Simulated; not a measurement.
# Calculated records

```
! title: Gap series from Ru(0001) / 4.75 Å vacuum / Ru(0001)
! method: plane-wave DFT, LDA, PAW files; density and current solved under bias between two reservoirs (Landauer), atoms on ideal sites
! program: unnamed code
! settings of one run: cutoff 420 eV, 8×8×1 k-mesh, Fermi-Dirac occupations, smearing width 0.1 eV, left face Ru(0001), right face Ru(0001), gap 4.75 A, plane to plane
! cost: 3 runs, 13 min in all on 4 threads of Intel Xeon Platinum 8375C at 2.90GHz (Ice Lake), shared host (the runs of this entry)
! notes: The program’s warnings: xc potential rough in thin density. That is far under a work function; overlap of the surface potentials can’t be assumed to explain it, and resonant states of the two faces may carry the current. On every other k-point the current at 6.5 Å differs by up to 7.4 % (at 0.6 V), a sign, though no proof, that the mesh serves.
! I/V at 0.6 V, gap 3.25 Å: 0.3410 G0 per cell
! I/V at 0.6 V, gap 4.75 Å: 0.1314 G0 per cell
! I/V at 0.6 V, gap 6.5 Å: 0.008371 G0 per cell
! decay constant β over all gaps: 1.15 Å⁻¹
! decay constant β between the two widest gaps: 1.57 Å⁻¹
! apparent barrier ħ²β²/8m from the widest gaps: 2.36 eV
CELL_PARAMETERS angstrom
2.70580 0.00000 0.00000
-1.35290 2.34329 0.00000
0.00000 0.00000 65.85090
ATOMIC_POSITIONS crystal
Ru 0.33333 0.66667 0.10630
Ru 0.66667 0.33333 0.13881
Ru 0.33333 0.66667 0.17132
Ru 0.66667 0.33333 0.20384
Ru 0.33333 0.66667 0.23635
Ru 0.66667 0.33333 0.26886
Ru 0.33333 0.66667 0.30137
Ru 0.66667 0.33333 0.33389
Ru 0.33333 0.66667 0.36640
Ru 0.66667 0.33333 0.39891
Ru 0.33333 0.66667 0.43142
Ru 0.66667 0.33333 0.46393
Ru 0.66667 0.33333 0.53607
Ru 0.33333 0.66667 0.56858
Ru 0.66667 0.33333 0.60109
Ru 0.33333 0.66667 0.63360
Ru 0.66667 0.33333 0.66611
Ru 0.33333 0.66667 0.69863
Ru 0.66667 0.33333 0.73114
Ru 0.33333 0.66667 0.76365
Ru 0.66667 0.33333 0.79616
Ru 0.33333 0.66667 0.82868
Ru 0.66667 0.33333 0.86119
Ru 0.33333 0.66667 0.89370
```

[Logs are printed without paths, hosts, clocks, repeated set-up lines and the standing remarks that a program may print on its own settings, such as how far it seeks lower states.]

[Hosts, paths, dates, database ids (printed as entryN), source tags and the programs' standing remarks are cut or masked in the printed files.]
